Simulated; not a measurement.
# Simulated STM of Pd(110)-(2x1)-P, hollow site

What would an STM show on Pd(110)-(2x1)-P, hollow site at several biases?

Method: plane-wave DFT, PBE-D3(BJ), built-in PAW, in the first sound run; inputs show where later runs differ.

## 1. Starting point

The cell holds 11 atoms: 10 Pd and 1 P. Cell: a = 3.890 Å, b = 5.501 Å, c = 23.288 Å, α = 90.0°, β = 90.0°, γ = 90.0°. Vacuum lies along c.

## 2. Relaxing the slab

The structure is relaxed first, because levels and dipoles at a surface follow the positions of the outer atoms.

Contents of input.yaml:

```yaml
crystal:
  lattice:
    - [3.89, 0.0, 0.0]
    - [0.0, 5.5012907576, 0.0]
    - [0.0, 0.0, 23.2881366765]
  atoms:
    - { symbol: Pd, position: [0.0, 0.0, 0.364992705] }
    - { symbol: Pd, position: [0.0, 0.5, 0.364992705] }
    - { symbol: Pd, position: [0.5, 0.25, 0.424049499] }
    - { symbol: Pd, position: [0.5, 0.75, 0.424049499] }
    - { symbol: Pd, position: [0.0, 0.0, 0.4831062929] }
    - { symbol: Pd, position: [0.0, 0.5, 0.4831062929] }
    - { symbol: Pd, position: [0.5, 0.25, 0.5421630869] }
    - { symbol: Pd, position: [0.5, 0.75, 0.5421630869] }
    - { symbol: Pd, position: [0.0, 0.0, 0.6012198808] }
    - { symbol: Pd, position: [0.0, 0.5, 0.6012198808] }
    - { symbol: P, position: [0.5, 0.25, 0.635007295] }
kpoints:
  mp_grid: { grid: [7, 5, 1] }
hamiltonian:
  xc: pbe
  dispersion: d3bj
scf:
  occupations: { method: fermi_dirac, width: 0.1 }
  convergence: { dr2_threshold: 1.0e-08 }
efield:
  axis: 3
  dipole_correction: true
  ramp_position: 0.97
  ramp_width: 0.06
relax:
  f_tol: 0.015
  max_steps: 90
  constraints: [{ sites: [0, 1, 2, 3] }]
output:
  write_potential: true
  write_density: true
  volumetric_format: npy
```

Command:

```
$ dft run input.yaml --threads 4 --pin off --max-ram 6144MiB --backend cpu --events-out ev --progress --plain --runs-dir out
```

Numbers of over 12 decimals in the logs are rounded to 6 here.

The log of the run:

```text
Engine: dft, x86_64-unknown-linux-gnu
Pseudopotentials: kind: paw
Pseudopotential: Pd, paw, valence charge 18, recommended cutoff 420 eV (normal), Pd.paw
Pseudopotential: P, paw, valence charge 5, recommended cutoff 420 eV (normal), P.paw
Functional definition: PBE
  parameter kappa = 0.804
  parameter beta = 0.066725
  exchange = pbe_x(kappa = kappa, mu = beta*pi^2/3)
  correlation = pbe_c(beta = beta)
Crystal: 11 atoms, lattice volume = 498.367 Å³
Basis set: ecut = 420 eV, 9791 PW (Γ), exchange–correlation on 54×80×320 points (8 copies of the dense FFT grid, shifted against one another)
Bands: 111, of which v1, the nominal top of the filled ones, is band 93 counted from 1 (92 counted from 0)
Symmetry: 4 space group operations
Space group: Pmm2 (ITA 25), of the structure as read, at distance tolerance 7.9e-5 Å
k-points: 12 of 35
Non-local potential: Pd, projectors of the file, l = 0: 2, l = 1: 2, l = 2: 2, l = 3: 1
Non-local potential: P, projectors of the file, l = 0: 2, l = 1: 2, l = 2: 2
PAW form: soft (Blöchl's): semilocal exchange-correlation on the pseudo side does not see the compensation charge
PAW one-centre angular grid: Pd, 590 points (default); XC on 64 Gauss nodes
PAW one-centre angular grid: P, 110 points (default); XC on 64 Gauss nodes
Initial density: superposition of atomic densities (neutral atoms: chi_scale 0, normalization atom), corrected by the library's trained network
Initial wavefunctions: pseudopotential atomic-orbital guess
Functional: x = pbe(κ = 0.804, μ = 0.219515), c = pbe(β = 0.066725)
SCF iter   1: F=—  HF=-70487.231204 eV  |F-HF|=—  |Δ(HF+E_count)|=         —  Δρ=6.13e-3  dr2=1.86e0  ethr=1.77e-3  p=0.000 e·Å  D=8.71e-6 V/Å  ΔV_dip=-0.00 eV  dr2_dipole=6.25e-1  V_vac-E_F(+/−)=4.73/4.73 eV  ⟨swp⟩=8.3  Hψ=6295  notcnv=0  defer=29
efield: sawtooth ramp at fractional position 0.9700 (set: `efield.ramp_position`, or a place that a band, a saddle search or an elastic batch's reference lends), width 0.0600; the density the first Hamiltonian is built on has a dipole p = 0.000 e·Å; the dipole correction subtracts the counter field D = 8.71e-6 V/Å, which shifts the + side's vacuum level by -0.00 eV against the − side's; the planar-averaged density in the ramp window peaks in size at 2.5e-6 e/Å³
preconditioner: auto → LDOS  [metal: Δε(μ)=0.015 eV  Ē_g=6.662 eV  σ=0.100 eV  W_gap=0.04  n_scr=114 (ndim 8)  ℏωp=17.0 eV  f_vac=0.618  D(μ)=16.03/eV (n_scr^D=126)  β→1.0]
SCF iter   2: F=—  HF=-70487.199292 eV  |F-HF|=—  |Δ(HF+E_count)|=   3.19e-2  Δρ=3.47e-3  dr2=8.24e-2  ethr=1.01e-3  p=-0.037 e·Å  D=-1.35e-2 V/Å  ΔV_dip=0.31 eV  dr2_dipole=5.26e-4  V_vac-E_F(+/−)=5.02/4.70 eV  ⟨swp⟩=2.7  Hψ=1666  notcnv=0  defer=64
SCF iter   3: F=—  HF=-70487.185441 eV  |F-HF|=—  |Δ(HF+E_count)|=   1.39e-2  Δρ=1.30e-3  dr2=2.41e-2  ethr=4.45e-5  p=-0.035 e·Å  D=-1.28e-2 V/Å  ΔV_dip=0.30 eV  dr2_dipole=2.16e-3  V_vac-E_F(+/−)=4.99/4.69 eV  ⟨swp⟩=3.0  Hψ=3114  notcnv=0  defer=64
SCF iter   4: F=—  HF=-70487.182884 eV  |F-HF|=—  |Δ(HF+E_count)|=   2.56e-3  Δρ=5.73e-4  dr2=2.81e-3  ethr=1.30e-5  p=-0.035 e·Å  D=-1.27e-2 V/Å  ΔV_dip=0.30 eV  dr2_dipole=1.40e-4  V_vac-E_F(+/−)=5.00/4.70 eV  ⟨swp⟩=2.2  Hψ=1855  notcnv=0  defer=64
SCF iter   5: F=—  HF=-70487.182911 eV  |F-HF|=—  |Δ(HF+E_count)|=   2.71e-5  Δρ=2.39e-4  dr2=6.51e-4  ethr=1.52e-6  p=-0.035 e·Å  D=-1.28e-2 V/Å  ΔV_dip=0.30 eV  dr2_dipole=1.73e-5  V_vac-E_F(+/−)=5.00/4.70 eV  ⟨swp⟩=2.2  Hψ=1854  notcnv=0  defer=64
SCF iter   6: F=—  HF=-70487.182927 eV  |F-HF|=—  |Δ(HF+E_count)|=   1.60e-5  Δρ=1.23e-4  dr2=1.41e-4  ethr=3.52e-7  p=-0.035 e·Å  D=-1.26e-2 V/Å  ΔV_dip=0.29 eV  dr2_dipole=9.12e-7  V_vac-E_F(+/−)=5.00/4.71 eV  ⟨swp⟩=1.8  Hψ=1595  notcnv=0  defer=64
SCF iter   7: F=—  HF=-70487.182918 eV  |F-HF|=—  |Δ(HF+E_count)|=   8.60e-6  Δρ=4.61e-5  dr2=2.02e-5  ethr=7.61e-8  p=-0.035 e·Å  D=-1.26e-2 V/Å  ΔV_dip=0.29 eV  dr2_dipole=1.43e-6  V_vac-E_F(+/−)=5.00/4.71 eV  ⟨swp⟩=2.2  Hψ=1859  notcnv=0  defer=64
SCF iter   8: F=—  HF=-70487.182999 eV  |F-HF|=—  |Δ(HF+E_count)|=   8.10e-5  Δρ=1.76e-5  dr2=4.87e-6  ethr=1.09e-8  p=-0.035 e·Å  D=-1.26e-2 V/Å  ΔV_dip=0.29 eV  dr2_dipole=2.60e-7  V_vac-E_F(+/−)=5.00/4.71 eV  ⟨swp⟩=2.2  Hψ=1847  notcnv=0  defer=64
SCF iter   9: F=—  HF=-70487.182501 eV  |F-HF|=—  |Δ(HF+E_count)|=   4.99e-4  Δρ=1.06e-5  dr2=1.03e-6  ethr=2.63e-9  p=-0.035 e·Å  D=-1.26e-2 V/Å  ΔV_dip=0.29 eV  dr2_dipole=3.91e-9  V_vac-E_F(+/−)=5.00/4.71 eV  ⟨swp⟩=2.2  Hψ=1767  notcnv=0  defer=61
SCF iter  10: F=—  HF=-70487.182501 eV  |F-HF|=—  |Δ(HF+E_count)|=   4.12e-7  Δρ=3.69e-6  dr2=1.39e-7  ethr=5.59e-10  p=-0.035 e·Å  D=-1.26e-2 V/Å  ΔV_dip=0.29 eV  dr2_dipole=1.32e-9  V_vac-E_F(+/−)=5.00/4.71 eV  ⟨swp⟩=2.2  Hψ=1785  notcnv=0  defer=61
SCF iter  11: F=—  HF=-70487.182501 eV  |F-HF|=—  |Δ(HF+E_count)|=   2.80e-7  Δρ=1.66e-6  dr2=2.61e-8  ethr=7.50e-11  p=-0.035 e·Å  D=-1.26e-2 V/Å  ΔV_dip=0.29 eV  dr2_dipole=1.23e-10  V_vac-E_F(+/−)=5.00/4.71 eV  ⟨swp⟩=2.1  Hψ=1746  notcnv=0  defer=61
SCF iter  12: F=-70487.182501 eV  HF=-70487.182501 eV  |F-HF|=2.63e-8  |Δ(HF+E_count)|=   9.33e-8  Δρ=9.17e-7  dr2=9.30e-9  ethr=5.41e-12  p=-0.035 e·Å  D=-1.26e-2 V/Å  ΔV_dip=0.29 eV  dr2_dipole=6.47e-11  V_vac-E_F(+/−)=5.00/4.71 eV  ⟨swp⟩=9.0  Hψ=8362  notcnv=0
SCF 1 converged in 12 iterations: F = -70487.182501 eV  dr2 = 9.30e-9
  greatest PAW one-centre occupation: 0.999 electrons in one spin orbital (limit 2), on the Pd atom at site 1 (counted from 0), in its partial waves of l = 0
relax step   1: F+E_penalty+E_count = -70487.18250141 eV  Δ(F+E_penalty+E_count) = +0.000e0 eV  max|allowed force component| = 1.488e0 eV/Å  Δτ_max = 0.0000 Å  (12 SCF iters, accepted)
Initial density: handed on by an earlier stage of this run
Initial wavefunctions: those handed on with the density
iter 1 solved again at ethr=3.21e-4 eV; its pass at ethr=3.10e-3 eV (dr2=5.94e-1 eV) is discarded
SCF iter   1: F=—  HF=-70487.556041 eV  |F-HF|=—  |Δ(HF+E_count)|=         —  Δρ=1.08e-2  dr2=5.86e-1  ethr=3.21e-4  p=-0.035 e·Å  D=-1.26e-2 V/Å  ΔV_dip=0.29 eV  dr2_dipole=2.98e-2  V_vac-E_F(+/−)=5.02/4.72 eV  ⟨swp⟩=1.1  Hψ=5517  notcnv=0  defer=51
[...]
SCF iter  11: F=-70487.470373 eV  HF=-70487.470373 eV  |F-HF|=7.13e-9  |Δ(HF+E_count)|=   1.13e-8  Δρ=5.82e-7  dr2=2.76e-9  ethr=5.41e-12  p=-0.035 e·Å  D=-1.28e-2 V/Å  ΔV_dip=0.30 eV  dr2_dipole=5.04e-13  V_vac-E_F(+/−)=5.01/4.71 eV  ⟨swp⟩=8.0  Hψ=7873  notcnv=0
SCF 3 converged in 11 iterations: F = -70487.470373 eV  dr2 = 2.76e-9
  greatest PAW one-centre occupation: 0.999 electrons in one spin orbital (limit 2), on the Pd atom at site 0 (counted from 0), in its partial waves of l = 0
relax step   3: F+E_penalty+E_count = -70487.47037287 eV  Δ(F+E_penalty+E_count) = -3.734e-2 eV  max|allowed force component| = 9.791e-2 eV/Å  Δτ_max = 0.0634 Å  (11 SCF iters, accepted)
SCF iter   1: F=—  HF=-70487.471475 eV  |F-HF|=—  |Δ(HF+E_count)|=         —  Δρ=4.96e-4  dr2=7.59e-4  ethr=3.20e-6  p=-0.035 e·Å  D=-1.28e-2 V/Å  ΔV_dip=0.30 eV  dr2_dipole=1.69e-5  V_vac-E_F(+/−)=5.01/4.71 eV  ⟨swp⟩=2.9  Hψ=2958  notcnv=0  defer=71
efield: sawtooth ramp at fractional position 0.9700 (set: `efield.ramp_position`, or a place that a band, a saddle search or an elastic batch's reference lends), width 0.0600; the density the first Hamiltonian is built on has a dipole p = -0.035 e·Å; the dipole correction subtracts the counter field D = -1.28e-2 V/Å, which shifts the + side's vacuum level by +0.30 eV against the − side's; the planar-averaged density in the ramp window peaks in size at 3.1e-6 e/Å³
preconditioner: auto → LDOS  [metal: Δε(μ)=0.024 eV  Ē_g=6.688 eV  σ=0.100 eV  W_gap=0.06  n_scr=114 (ndim 8)  ℏωp=17.0 eV  f_vac=0.612  D(μ)=14.85/eV (n_scr^D=114)  β→1.0]
SCF iter   2: F=—  HF=-70487.471473 eV  |F-HF|=—  |Δ(HF+E_count)|=   1.71e-6  Δρ=3.01e-4  dr2=1.05e-3  ethr=4.10e-7  p=-0.034 e·Å  D=-1.24e-2 V/Å  ΔV_dip=0.29 eV  dr2_dipole=1.25e-4  V_vac-E_F(+/−)=5.00/4.71 eV  ⟨swp⟩=3.0  Hψ=2913  notcnv=0  defer=71
SCF iter   3: F=—  HF=-70487.471266 eV  |F-HF|=—  |Δ(HF+E_count)|=   2.07e-4  Δρ=6.81e-5  dr2=3.81e-5  ethr=4.10e-7  p=-0.035 e·Å  D=-1.28e-2 V/Å  ΔV_dip=0.30 eV  dr2_dipole=4.05e-7  V_vac-E_F(+/−)=5.01/4.71 eV  ⟨swp⟩=2.2  Hψ=2217  notcnv=0  defer=71
SCF iter   4: F=—  HF=-70487.471340 eV  |F-HF|=—  |Δ(HF+E_count)|=   7.48e-5  Δρ=3.01e-5  dr2=5.52e-6  ethr=2.06e-8  p=-0.035 e·Å  D=-1.27e-2 V/Å  ΔV_dip=0.30 eV  dr2_dipole=3.97e-9  V_vac-E_F(+/−)=5.01/4.71 eV  ⟨swp⟩=3.0  Hψ=2624  notcnv=0  defer=71
SCF iter   5: F=—  HF=-70487.470809 eV  |F-HF|=—  |Δ(HF+E_count)|=   5.32e-4  Δρ=1.00e-5  dr2=1.32e-6  ethr=2.98e-9  p=-0.035 e·Å  D=-1.27e-2 V/Å  ΔV_dip=0.30 eV  dr2_dipole=1.02e-7  V_vac-E_F(+/−)=5.01/4.71 eV  ⟨swp⟩=2.6  Hψ=2256  notcnv=0  defer=71
SCF iter   6: F=—  HF=-70487.470809 eV  |F-HF|=—  |Δ(HF+E_count)|=   3.44e-7  Δρ=5.63e-6  dr2=3.93e-7  ethr=7.16e-10  p=-0.035 e·Å  D=-1.27e-2 V/Å  ΔV_dip=0.30 eV  dr2_dipole=1.01e-8  V_vac-E_F(+/−)=5.01/4.71 eV  ⟨swp⟩=1.5  Hψ=1474  notcnv=0  defer=71
SCF iter   7: F=—  HF=-70487.470809 eV  |F-HF|=—  |Δ(HF+E_count)|=   2.27e-7  Δρ=1.83e-6  dr2=4.35e-8  ethr=2.12e-10  p=-0.035 e·Å  D=-1.27e-2 V/Å  ΔV_dip=0.30 eV  dr2_dipole=1.77e-9  V_vac-E_F(+/−)=5.01/4.71 eV  ⟨swp⟩=1.4  Hψ=1362  notcnv=0  defer=71
SCF iter   8: F=-70487.470809 eV  HF=-70487.470809 eV  |F-HF|=1.30e-8  |Δ(HF+E_count)|=   5.88e-8  Δρ=4.62e-7  dr2=1.62e-9  ethr=5.41e-12  p=-0.035 e·Å  D=-1.27e-2 V/Å  ΔV_dip=0.30 eV  dr2_dipole=1.29e-10  V_vac-E_F(+/−)=5.01/4.71 eV  ⟨swp⟩=9.2  Hψ=8645  notcnv=0
SCF 4 converged in 8 iterations: F = -70487.470809 eV  dr2 = 1.62e-9
relax step   4: F+E_penalty+E_count = -70487.47080938 eV  Δ(F+E_penalty+E_count) = -4.365e-4 eV  max|allowed force component| = 1.214e-2 eV/Å  Δτ_max = 0.0081 Å  (8 SCF iters, accepted)
NSCF: frozen V_eff on 12 k-points
the band table was solved once a step of the walk had ended and its energy, with any forces and stress, was formed, with the checks that follow a solve (7457 applications of the Hamiltonian). They found nothing against the state; the energy, forces and stress were not computed again (output.eigenvalues in the input reference)
WARN: The output density's exchange-correlation potential varies sharply where the density is thin. Do not read a vacuum level from v_tot or v_xc, or from such a field of the output density. On a cell that repeats whose density bears no net charge and no dipole along the vacuum's axis use v_es (v_loc + v_h of the components); under efield.dipole_correction with no amplitude use v_es + v_field, which holds any externa [...]
SCF converged after 8 iterations
Free energy (F): -70487.470809 eV
Harris-Foulkes:  -70487.470809 eV  (|F-HF|=1.30e-8)
Internal energy: -70486.987932 eV  (E = F + TS)
E sigma→0 (E₀):  -70487.229371 eV
Entropy (-TS):   -0.482877 eV (-43.898 meV/atom)
Fermi energy:    2.911886 eV
Dipole field:    D = -0.012746 V/Å  (p = -0.035105 e·Å, saw-weighted, corrected)
Work function:   Φ+ = 5.0053 eV   Φ− = 4.7085 eV
Levels:          The Fermi level and band energies are counted from a zero that moves with the ramp; work functions are not
--- Per-component energies (eV) ---
  E_band       = -4395.483843
  E_kinetic    = 5206.835639
  E_local      = -284430.256121  (includes V_loc(G=0)·N_el)
  E_nonlocal   = 2209.068151
  E_hartree    = 139048.260669
  E_xc         = -1742.829180
  E_vxc        = -2169.303805  (∫ρ·V_xc dr)
  E_paw        = -38075.454150  (= ΣΔE_a)
  E_vpaw       = -3307.801841  (= ΣTr[D̂ρ^β])
  E_aug_tail   = 0.002158  (compensation charges beyond the density's cutoff)
  E_efield     = 0.000224  (sawtooth field / dipole correction)
  E_vefield    = -0.547907  (∫n·V_field dr)
  E_ewald      = 107302.338388
  E_disp       = -4.953710  (pairwise vdW)
  E_smearing   = -0.482877  (= −TS)
  E_closure    = 0.000000  (closes the sum)
  Σ components = -70487.470809   (vs F -70487.470809, Δ=0.00e0)
--- Forces (eV/Å), atoms counted from 1 ---
  atom   1  Pd    -0.00000000     0.00979688     0.36501571
  atom   2  Pd     0.00000000    -0.00979688     0.36501571
  atom   3  Pd    -0.00000000     0.00000000    -0.75019478
  atom   4  Pd    -0.00000000     0.00000000     0.02389755
  atom   5  Pd    -0.00000000     0.00134425    -0.00019726
  atom   6  Pd     0.00000000    -0.00134425    -0.00019726
  atom   7  Pd    -0.00000000     0.00000000    -0.01213556
  atom   8  Pd     0.00000000     0.00000000    -0.00204278
  atom   9  Pd    -0.00000000     0.00367701     0.00003156
  atom  10  Pd     0.00000000    -0.00367701     0.00003156
  atom  11  P      0.00000000    -0.00000000     0.01080556
  max |Σ_I F_I| component: 3.00e-5 eV/Å
--- Band table (eV; the first three rows and the last of 12) ---
  k-point 0: bands = [... 89 lower, 2.8868, 2.9290, 2.9463, 3.0774, 3.4533, 3.8303, 4.0996, 4.6909, ... 14 higher]
  k-point 1: bands = [... 89 lower, 2.7608, 2.8302, 2.8955, 2.9979, 3.0772, 3.5327, 3.6661, 4.3068, ... 14 higher]
  k-point 2: bands = [... 89 lower, 2.4381, 2.5457, 2.6855, 2.8052, 2.9929, 3.0663, 3.2351, 4.0136, ... 14 higher]
  k-point 11: bands = [... 89 lower, 2.3677, 2.4360, 2.5248, 2.6796, 3.2505, 3.5565, 3.9699, 4.2995, ... 14 higher]
--- Relaxed structure (4 steps of the walk, 4 accepted, 0 SCFs on fresh bases) ---
  F+E_penalty+E_count = -70487.47080938 eV   max|allowed force component| = 1.214e-2 eV/Å
  atoms:
    - { symbol: Pd, position: [0.0, 0.0, 0.364992705] }
    - { symbol: Pd, position: [0.0, 0.500000, 0.364992705] }
    - { symbol: Pd, position: [0.5, 0.250000, 0.424049499] }
    - { symbol: Pd, position: [0.5, 0.750000, 0.424049499] }
    - { symbol: Pd, position: [3.426210906562804e-19, -0.00436434, 0.484495] }
    - { symbol: Pd, position: [-3.4262109065627947e-19, 0.504364, 0.484495] }
    - { symbol: Pd, position: [0.5, 0.250000, 0.539228] }
    - { symbol: Pd, position: [0.5, 0.750000, 0.550437] }
    - { symbol: Pd, position: [-3.3694480047540063e-19, 0.00429204, 0.611730] }
    - { symbol: Pd, position: [3.3694480047540415e-19, 0.495708, 0.611730] }
    - { symbol: P, position: [0.5, 0.250000, 0.633818] }
```

Run time: 68 s. Hardware: 4 threads of Intel Xeon Platinum 8488C (Sapphire Rapids), shared host; peak memory 1.5 GiB; 4.2 min of CPU time.

Step by step:

| step | energy less that of the first step (eV) | largest force component (eV/Å) |
| --- | --- | --- |
| 1 | 0.0000 | 1.4881 |
| 2 | -0.2505 | 0.3729 |
| 3 | -0.2879 | 0.0979 |
| 4 | -0.2883 | 0.0121 |

Forces are held to the 4 operations that the run works with; a distortion that breaks them can't arise in this run.

The atoms that moved most (Å):

| atom | dx | dy | dz | length |
| --- | --- | --- | --- | --- |
| Pd9 | 0.000 | 0.024 | 0.245 | 0.246 |
| Pd10 | 0.000 | -0.024 | 0.245 | 0.246 |
| Pd8 | 0.000 | 0.000 | 0.193 | 0.193 |
| Pd7 | 0.000 | 0.000 | -0.068 | 0.068 |
| Pd6 | 0.000 | 0.024 | 0.032 | 0.040 |
| Pd5 | 0.000 | -0.024 | 0.032 | 0.040 |
| P11 | 0.000 | 0.000 | -0.028 | 0.028 |

Numbers from this step:

| Quantity | Value |
| --- | --- |
| energy at zero smearing | -70487.2294 eV |
| work function, upper face | 5.005 eV |
| work function, lower face | 4.708 eV |
| dipole along the normal | -0.03511 e·Å |
| step between the vacuum levels | 0.2968 eV |

The relaxation took 4 steps and lowered the energy by 0.29 eV; the largest force on the free atoms ends at 0.012 eV/Å.

The work function of the upper face is 5.01 eV.

(Continued in part 2 of 3.)

[Logs are printed without paths, hosts, clocks, repeated set-up lines and the standing remarks that a program may print on its own settings, such as how far it seeks lower states.]

[Hosts, paths, dates, database ids (printed as entryN), source tags and the programs' standing remarks are cut or masked in the printed files.]
